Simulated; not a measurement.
# bismuthene bilayer, AA': gap against applied field, fitted and tested on a withheld row

System: bismuthene bilayer, AA', 4 Bi in the cell. Cell as run: a = 4.206, b = 4.206, c = 25.166 Å, angles 90.0, 90.0, 120.0°, 4 atoms. From the study “Bismuthene bilayer (AA') in a perpendicular field”.

Method: plane-wave DFT, PBEsol-D3(BJ), built-in PAW; response to a field along the normal, atoms held. Semilocal functionals give gaps that are too small, and excitons are not included. The field series itself is without spin-orbit coupling.

The smaller of the gaps on the path and on the k-mesh, counted as 0 under 0.03 eV.

Computed values, one withheld:

```tsv
applied field (V/Å)	gap (eV)
-0.3	0.1992
-0.1	0.2243
0	0.2279
0.1	?
0.5	0.1600
```

What gap should the row at applied field = 0.1 V/Å hold? Fit a suitable law to the other rows.

**Law.** A field shifts band edges to first order where they sit on different layers and to second order through mixing, so the gap is fitted as a parabola in the field. In symbols, E_g = c0 + c1 F + c2 F², with gap in eV.

**Fit.** Least squares on 4 rows gives c0 = 0.227984, c1 = 0.0089203 and c2 = -0.2898.

```tsv
applied field (V/Å)	computed	fit	computed − fit
-0.3	0.1992	0.19923	-0.00003
-0.1	0.2243	0.22419	0.00011
0	0.2279	0.22798	-0.00008
0.5	0.1600	0.15999	0.00001
```

The linear term is 0.00892 eV per V/Å and the quadratic one -0.29 eV per (V/Å)².

**Prediction.** At applied field = 0.1 V/Å the law predicts 0.22598 eV. The computed value is 0.2243 eV, 0.00168 below the prediction (0.7 % of it). The row lies between fitted rows, so this is an interpolation.

So the prediction fails: the law follows the fitted rows but not this one.

Measured cost of this study's runs, whether or not they are used above (PBEsol-D3(BJ), Bi, 4 atoms, k-mesh 12×12×1, cutoff 420 eV), all on 4 threads of Arm Neoverse V1, shared host:

| run | runs | wall time |
| --- | --- | --- |
| SCF, bands and DOS | 2 | 24 to 27 s each |
| SCF and bands | 3 | 19 to 20 s each |

[Logs are printed without paths, hosts, clocks, repeated set-up lines and the standing remarks that a program may print on its own settings, such as how far it seeks lower states.]

[Hosts, paths, dates, database ids (printed as entryN), source tags and the programs' standing remarks are cut or masked in the printed files.]

[Maps of the electrostatic potential energy from the program leave out the sawtooth potential of an applied field or a dipole correction, so their vacuum need not be flat; planar profiles and work functions include it.]
